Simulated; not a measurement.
```cif
data_teirs
_symmetry_space_group_name_H-M 'P 1'
_symmetry_Int_Tables_number 1
_cell_length_a 3.4914
_cell_length_b 3.4914
_cell_length_c 21.0399
_cell_angle_alpha 90.000
_cell_angle_beta 90.000
_cell_angle_gamma 120.000
_cell_volume 222.12
loop_
_atom_site_label
_atom_site_type_symbol
_atom_site_fract_x
_atom_site_fract_y
_atom_site_fract_z
_atom_site_occupancy
Te1 Te 0.66667 0.33333 0.42776 1
Ir2 Ir 0.00000 0.00000 0.51858 1
S3 S 0.33333 0.66667 0.57224 1
_calc_subject '1T-IrSTe monolayer in a perpendicular field'
_calc_method 'plane-wave DFT, PBE-D3(BJ), built-in PAW (and 1 further level or step)'
_calc_program 'unnamed code'
_calc_settings_of_one_run 'cutoff 420 eV, 18×18×1 k-mesh, smearing width 0.05 eV, 1 layers, stack 1T-IrSTe monolayer, PAW set soft 2'
_calc_cost '8 runs, 3.2 min in all on 4 threads of Intel Xeon Platinum 8259CL at 2.50GHz (Skylake/Cascade Lake), shared host (the runs of this entry)'
_calc_notes 'The program’s warnings: xc potential rough in thin density. There is no gap over 0.03 eV, with or without the field. The first relaxation ran with spin and lost its moment, and the later runs have none; other magnetic states were not tried. Spin-orbit coupling is left out, which matters for the bands of elements this heavy.'
_calc_gap_without_field 'none'
_calc_work_function_upper_face '5.06 eV'
_calc_step_between_the_vacuum_levels '0.742 eV'
_calc_equivalent_conductor_thickness_atoms_held '5.42 Å'
```

[Logs are printed without paths, hosts, clocks, repeated set-up lines and the standing remarks that a program may print on its own settings, such as how far it seeks lower states.]

[Hosts, paths, dates, database ids (printed as entryN), source tags and the programs' standing remarks are cut or masked in the printed files.]

[Maps of the electrostatic potential energy from the program leave out the sawtooth potential of an applied field or a dipole correction, so their vacuum need not be flat; planar profiles and work functions include it.]
